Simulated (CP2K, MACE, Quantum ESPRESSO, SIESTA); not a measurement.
# Counterpoise by hand: h-BN on Au(111) (40 atoms), CP2K double zeta, PBE+D3(BJ)

The cell holds 40 atoms (24 Au, 8 B and 8 N). Recipe: 1 layer(s) of h-BN at its own lattice constant on a slab of Au(111) strained in the plane by up to 1.4 % to a common cell of 44 Å^2; gaps of 3.25 Å as starting values, 15 Å of vacuum, lowest layers held; not relaxed, displaced by a Gaussian of 0.01 Å. Lattice constants are starting values near those of PBE.

Calculated with CP2K 2026.2: PBE+D3(BJ); DZVP-MOLOPT-SR, GTH-PBE potentials, 600 Ry; k-points 2×1×1. All runs use one cell and frozen positions; the face is 43.72 Å².

| run | free energy (eV) |
| --- | --- |
| whole cell | -24529.453 |
| lower part alone | -21724.342 |
| upper part alone | -2803.729 |
| lower part, with the upper part's basis functions | -21724.374 |
| upper part, with the lower part's basis functions | -2803.783 |

**Question.** Find the interaction energy per area with and without counterpoise, and the basis set superposition error of each part.

**Working.**

Uncorrected: -24529.453 − (-21724.342) − (-2803.729) = -1.382 eV, or -31.6 meV/Å².

The added functions change the lower part by -21724.374 − (-21724.342) = -0.032 eV and the upper part by -2803.783 − (-2803.729) = -0.054 eV, both downwards, as a larger basis should.

Counterpoise: -24529.453 − (-21724.374) − (-2803.783) = -1.296 eV, or -29.6 meV/Å².

A plane-wave run of the same three cells (Quantum ESPRESSO, PBE+D3(BJ); plane waves, SSSP efficiency, 60/480 Ry; k-points 2×1×1), whose basis doesn't follow the atoms, gives -1.354 eV, or -31.0 meV/Å². The uncorrected value lies 0.6 meV/Å² from it and the corrected one 1.3, on the other side.

Limits: the two programs also differ in potentials, and the geometry isn't a DFT minimum.

Wall times in the study that this comes from, which may hold more runs than are used here, on shared hosts:

| program | run | level | formula | atoms | k-mesh | basis | hardware | runs | wall time |
| --- | --- | --- | --- | --- | --- | --- | --- | --- | --- |
| Quantum ESPRESSO's pw.x | SCF | PBE+D3(BJ) | BAu3N; Au; BN | 16 to 40 | 2×1×1 | – | 4 MPI ranks of Arm Neoverse V2 | 3 | 3.5 to 24 min each |
| Quantum ESPRESSO's pw.x | SCF | PBE | BAu3N; Au; BN | 16 to 40 | 2×1×1 | – | 4 MPI ranks of Arm Neoverse V2 | 3 | 3 to 23 min each |

[Hosts, paths, dates, database ids (printed as entryN), source tags and the programs' standing remarks are cut or masked in the printed files.]

[This study's Quantum ESPRESSO runs used version 7.5.]
